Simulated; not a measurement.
# Simulated STM of Al(110)-(1x2)-In, longbridge site, part 2 of 2

What would an STM show on Al(110)-(1x2)-In, longbridge site at several biases?

Plane-wave DFT, PBEsol, built-in PAW (the session's first sound run).

So far, work function, upper face (eV): step 2 (relaxation) 3.95; step 3 (band densities for the images) 3.90.

### Step 4. Another functional: hamiltonian.xc = "r2scan"

This step: plane-wave DFT, r2SCAN, built-in PAW; Tersoff-Hamann images, but for the change named below.

The geometry is kept and the functional is r2SCAN; other changes against the main runs: but for the change named below files and cutoff 420 → 500.

The input, input.yaml:

```yaml
crystal:
  lattice:
    - [8.1, 0.0, 0.0]
    - [0.0, 2.8637824638, 0.0]
    - [0.0, 0.0, 24.486243693]
  atoms:
    - { symbol: Al, position: [0.0, 0.0, 0.3471336848] }
    - { symbol: Al, position: [0.5, 0.0, 0.3471336848] }
    - { symbol: Al, position: [0.25, 0.5, 0.4056110589] }
    - { symbol: Al, position: [0.75, 0.5, 0.4056110589] }
    - { symbol: Al, position: [0.0047878279, 0.0, 0.4634991172] }
    - { symbol: Al, position: [0.4952121721, 0.0, 0.4634991172] }
    - { symbol: Al, position: [0.25, 0.5, 0.5258702759] }
    - { symbol: Al, position: [0.75, 0.5, 0.5202784405] }
    - { symbol: Al, position: [-0.017582635, 0.0, 0.5780543367] }
    - { symbol: Al, position: [0.517582635, 0.0, 0.5780543367] }
    - { symbol: In, position: [0.25, 0.0, 0.6523101669] }
kpoints:
  mp_grid: { grid: [8, 20, 1] }
hamiltonian:
  xc: r2scan
scf:
  occupations: { method: fermi_dirac, width: 0.05 }
  convergence: { dr2_threshold: 1.0e-09 }
  n_extra_bands: 23
efield:
  axis: 3
  dipole_correction: true
  ramp_position: 0.97
  ramp_width: 0.06
output:
  band_densities: [{ e_range: [-0.5, 0] }, { e_range: [0, 0.5] }]
  write_potential: true
  write_density: true
  volumetric_format: npy
```

Command:

```sh
$ dft run input.yaml --threads 2 --pin off --max-ram 3072MiB --backend cpu --events-out ev --progress --plain --runs-dir out
```

It took 7 min on 2 threads of Arm Neoverse N1, shared host; peak memory 2.9 GiB.

This step gave:

```yaml
energy_at_zero_smearing: -11012.6465 eV
work_function_upper_face: 3.898 eV
work_function_lower_face: 4.058 eV
dipole_along_the_normal: 0.02051 e·Å
decay_constant_at_minus_0p5_v: 1.127 Å⁻¹
decay_constant_at_plus_0p5_v: 1.038 Å⁻¹
step_between_the_vacuum_levels: -0.1600 eV
```

The work function comes to 3.90 eV, -0.00 eV from the first level.

### Step 5. Another functional: hamiltonian.xc = "lda"

This step: plane-wave DFT, LDA, built-in PAW; Tersoff-Hamann images, but for the change named below.

The geometry is kept and the functional is LDA; other changes against the main runs: but for the change named below files.

input.yaml, as its differences from that of step 4:

```diff
@@ -20,3 +20,3 @@
 hamiltonian:
-  xc: r2scan
+  xc: lda
 scf:
```

Wall time 2.8 min (2 threads); peak memory 1.8 GiB; 5.7 min of CPU time.

Numbers from this step:

* energy at zero smearing: -10582.4979 eV
* work function, upper face: 4.081 eV
* work function, lower face: 4.174 eV
* dipole along the normal: 0.01185 e·Å
* decay constant at -0.5 V: 1.125 Å⁻¹
* decay constant at +0.5 V: 1.039 Å⁻¹
* step between the vacuum levels: -0.09246 eV

The work function comes to 4.08 eV, +0.18 eV from the first level.

### Step 6. The same run with other settings

This step: plane-wave DFT, PBEsol, built-in PAW; Tersoff-Hamann images.

A run with a changed input: it repeats the earlier run that gave the images with kpoints.mp_grid.grid from [8, 20, 1] to [2, 5, 1]; its output block differs too.

input.yaml, as its differences from that of step 5:

```diff
@@ -18,5 +18,5 @@
 kpoints:
-  mp_grid: { grid: [8, 20, 1] }
+  mp_grid: { grid: [2, 5, 1] }
 hamiltonian:
-  xc: lda
+  xc: pbesol
 scf:
```

Wall time 20 s (2 threads); peak memory 0.72 GiB.

```csv
quantity,this run,earlier run,difference
"work function, upper face (eV)",3.878,3.900,-0.022
"work function, lower face (eV)",4.084,4.059,0.025
dipole along the normal (e·Å),0.02634,0.02038,0.0060
decay constant at -0.5 V (Å⁻¹),1.089,1.099,-0.0093
decay constant at +0.5 V (Å⁻¹),1.045,1.008,0.036
```

What moves beyond 0.01 in its unit (for the dipole 0.5 % and 5e-5 e·Å): dipole along the normal (+0.00596 e·Å), decay constant at +0.5 V (+0.0363 Å⁻¹), work function, lower face (+0.0247 eV) and work function, upper face (-0.0218 eV).

The change shows in the results, which are not taken further.

### Step 7. The same run with other settings

This step: plane-wave DFT, PBEsol, built-in PAW; Tersoff-Hamann images, but for the change named below.

Another changed input: it repeats the earlier run that gave the images with basis.ecutwfc to 29.4 Ry and hamiltonian.pseudopotentials to kind: paw, source: dft; its output block differs too.

input.yaml, as its differences from that of step 6:

```diff
@@ -18,5 +18,6 @@
 kpoints:
-  mp_grid: { grid: [2, 5, 1] }
+  mp_grid: { grid: [8, 20, 1] }
 hamiltonian:
   xc: pbesol
+  pseudopotentials: { kind: paw, source: dft }
 scf:
@@ -35 +36,3 @@
   volumetric_format: npy
+basis:
+  ecutwfc: "29.4 Ry"
```

It took 5.6 min on 2 threads; peak memory 2.6 GiB.

This step gave:

```yaml
energy_at_zero_smearing: -33028.9678 eV
work_function_upper_face: 3.962 eV
work_function_lower_face: 4.122 eV
dipole_along_the_normal: 0.02046 e·Å
decay_constant_at_minus_0p5_v: 1.088 Å⁻¹
decay_constant_at_plus_0p5_v: 0.9962 Å⁻¹
step_between_the_vacuum_levels: -0.1599 eV
```

```
                      quantity  this run  earlier run  difference
work function, upper face (eV)     3.962        3.900       0.063
work function, lower face (eV)     4.122        4.059       0.064
 dipole along the normal (e·Å)   0.02046      0.02038      8.2e-5
decay constant at -0.5 V (Å⁻¹)     1.088        1.099      -0.011
decay constant at +0.5 V (Å⁻¹)    0.9962        1.008      -0.012
```

What moves beyond 0.01 in its unit (for the dipole 0.5 % and 5e-5 e·Å): work function, lower face (+0.0635 eV), work function, upper face (+0.0625 eV), decay constant at +0.5 V (-0.0122 Å⁻¹) and decay constant at -0.5 V (-0.0112 Å⁻¹).

### Step 8. Outcome

```json
{
 "work function": "3.90 eV",
 "filled states, sample bias -0.1 V, setpoint the mean density at 4 Å": "corrugation 1.5 Å, highest over In",
 "filled states, sample bias -0.5 V, setpoint the mean density at 4 Å": "corrugation 1.6 Å, highest over In",
 "filled states, sample bias -1 V, setpoint the mean density at 4 Å": "corrugation 1.5 Å, highest over In",
 "empty states, sample bias +0.1 V, setpoint the mean density at 4 Å": "corrugation 1.5 Å, highest over In",
 "empty states, sample bias +0.5 V, setpoint the mean density at 4 Å": "corrugation 1.8 Å, highest over In",
 "empty states, sample bias +1 V, setpoint the mean density at 4 Å": "corrugation 1.7 Å, highest over In"
}
```

**Reading.** The bright spots lie over In in the filled states and over In in the empty states, with corrugations from 1.5 to 1.8 Å. Between 3 and 5 Å the density falls as exp(−2κz) with κ from 1.01 to 1.13 Å⁻¹, so the current drops by a factor of 7.5 to 9.5 per ångström. Windows of 0.1 eV or less hold few states of the mesh, so their images are sensitive to sampling. The Tersoff-Hamann model takes an s-wave tip and leaves out forces between tip and sample. Images nearer than 3 Å are at the edge of what it can describe. The in-plane cell was held at the value typed in, not relaxed. Spin-orbit coupling is left out, which matters for the bands of elements this heavy.

[Logs are printed without paths, hosts, clocks, repeated set-up lines and the standing remarks that a program may print on its own settings, such as how far it seeks lower states.]

[Hosts, paths, dates, database ids (printed as entryN), source tags and the programs' standing remarks are cut or masked in the printed files.]
